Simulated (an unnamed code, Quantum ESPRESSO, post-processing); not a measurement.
Records of electronic-structure calculations.

```xyz
8
Lattice="7.500 0.000 0.000 0.000 7.500 0.000 0.000 0.000 23.500" Properties=species:S:1:pos:R:3 subject="Ballistic transmission: Bi chain with one bond drawn out by 0.3 Å" method="plane-wave DFT, PBEsol, PseudoDojo norm-conserving pseudopotentials (and 3 further levels or steps)" program="Quantum ESPRESSO 7.5, the unnamed code and post-processing" settings_of_one_run="cutoff 58 Ry, smearing, Marzari-Vanderbilt smearing, smearing width 0.01 Ry, SCF threshold 1.00e-7 Ry, dojo-sr-pbesol-0.4.1-standard potentials, 1×1×3 k-mesh, mpi ranks 4, pools 1, omp threads 1" notes="The geometry is as built, not relaxed, and the leads are short. Spin-orbit coupling is left out; depending on the atoms that carry the levels of interest, it can split and shift them by tenths of an eV to an eV or more." conductance_from_t_at_the_fermi_level_a_cell="2.76 G₀" lead_channels_per_spin="3.00" the_same_conductance_by_dft="2.76 G₀"
Bi    3.750    3.750    0.000
Bi    3.750    3.750    2.900
Bi    3.750    3.750    5.800
Bi    3.750    3.750    8.700
Bi    3.750    3.750   11.900
Bi    3.750    3.750   14.800
Bi    3.750    3.750   17.700
Bi    3.750    3.750   20.600
```

Measured cost of this study's runs, whether or not they are used above (PBEsol, Bi, 8 atoms), on shared hosts:

| program | run | k-mesh | cutoff | hardware | wall time |
| --- | --- | --- | --- | --- | --- |
| unnamed code | SCF and transmission | 1×1×4 | 420 eV | 4 threads of Arm Neoverse V2 | 23 s |

Each time is that of one step. Some steps read the files of earlier runs, which need not all be listed here.

[Logs are printed without paths, hosts, clocks, repeated set-up lines and the standing remarks that a program may print on its own settings, such as how far it seeks lower states.]

[Hosts, paths, dates, database ids (printed as entryN), source tags and the programs' standing remarks are cut or masked in the printed files.]

[Maps of the electrostatic potential energy from the unnamed code leave out the sawtooth potential of an applied field or a dipole correction, so their vacuum need not be flat; planar profiles and work functions include it.]
